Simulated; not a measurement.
# 1T-NiS2 5 layers, AA: dipole of the cell against applied field, fitted and tested on a withheld row

System: 1T-NiS2 5 layers, AA, 10 S and 5 Ni in the cell. Cell as run: a = 3.358, b = 3.358, c = 38.148 Å, angles 90.0, 90.0, 120.0°, 15 atoms. From the study “5-layer 1T-NiS2 (AA) in a perpendicular field”.

Method: plane-wave DFT, PBE-D3(BJ), built-in PAW; response to a field along the normal, atoms held. The program's warnings: xc potential rough in thin density. There is no gap over 0.03 eV, with or without the field. The main runs have no spin polarisation; a magnetic state could lie lower and would change these results.

Results; the value marked ? is withheld:

```tsv
applied field (V/Å)	dipole of the cell (e·Å)
-0.1	-0.1200
0	0.0000
0.1	?
0.2	0.2399
0.3	0.3599
```

Q: Fit the rows given and predict the dipole of the cell at applied field = 0.1 V/Å.

**Law.** In a weak field the induced dipole is proportional to the field, so the points should lie on a straight line whose intercept is the permanent dipole. In symbols, p = c0 + c1 F, with dipole of the cell in e·Å.

**Fit.** Least squares on 4 rows: the means are 0.1 for F and 0.11995 for the value; the sums about the means are Sxx = 0.1 and Sxy = 0.11997. So c1 = Sxy/Sxx = 1.1997 and c0 = 0.11995 − c1 × 0.1 = -2.0000e-5.

```tsv
applied field (V/Å)	computed	fit	computed − fit
-0.1	-0.1200	-0.11999	-0.00001
0	0.0000	-0.00002	0.00002
0.2	0.2399	0.23992	-0.00002
0.3	0.3599	0.35989	0.00001
```

The slope, 1.2 e Å²/V, is the response of the cell; times 14.40 eV Å it is a polarisability volume α of 17.3 Å³. Over the cell's area of 9.768 Å², 4πα/A = 22.2 Å, which in a slab model is d (1 − 1/ε).

**Prediction.** At applied field = 0.1 V/Å the law predicts 0.11995 e·Å. The computed value is 0.1200 e·Å, within one unit of its last digit of the prediction. The row lies between fitted rows, so this is an interpolation. The miss is of the size of the rounding of the printed values.

Measured cost of this study's runs, whether or not they are used above (PBE-D3(BJ), NiS2, 15 atoms, k-mesh 18×18×1, cutoff 420 eV), all on 4 threads of Arm Neoverse V1, shared host:

| run | runs | wall time |
| --- | --- | --- |
| SCF, bands and DOS | 1 | 92 s |
| SCF and bands | 4 | 99 s to 1.7 min each |

[Logs are printed without paths, hosts, clocks, repeated set-up lines and the standing remarks that a program may print on its own settings, such as how far it seeks lower states.]

[Hosts, paths, dates, database ids (printed as entryN), source tags and the programs' standing remarks are cut or masked in the printed files.]

[Maps of the electrostatic potential energy from the program leave out the sawtooth potential of an applied field or a dipole correction, so their vacuum need not be flat; planar profiles and work functions include it.]
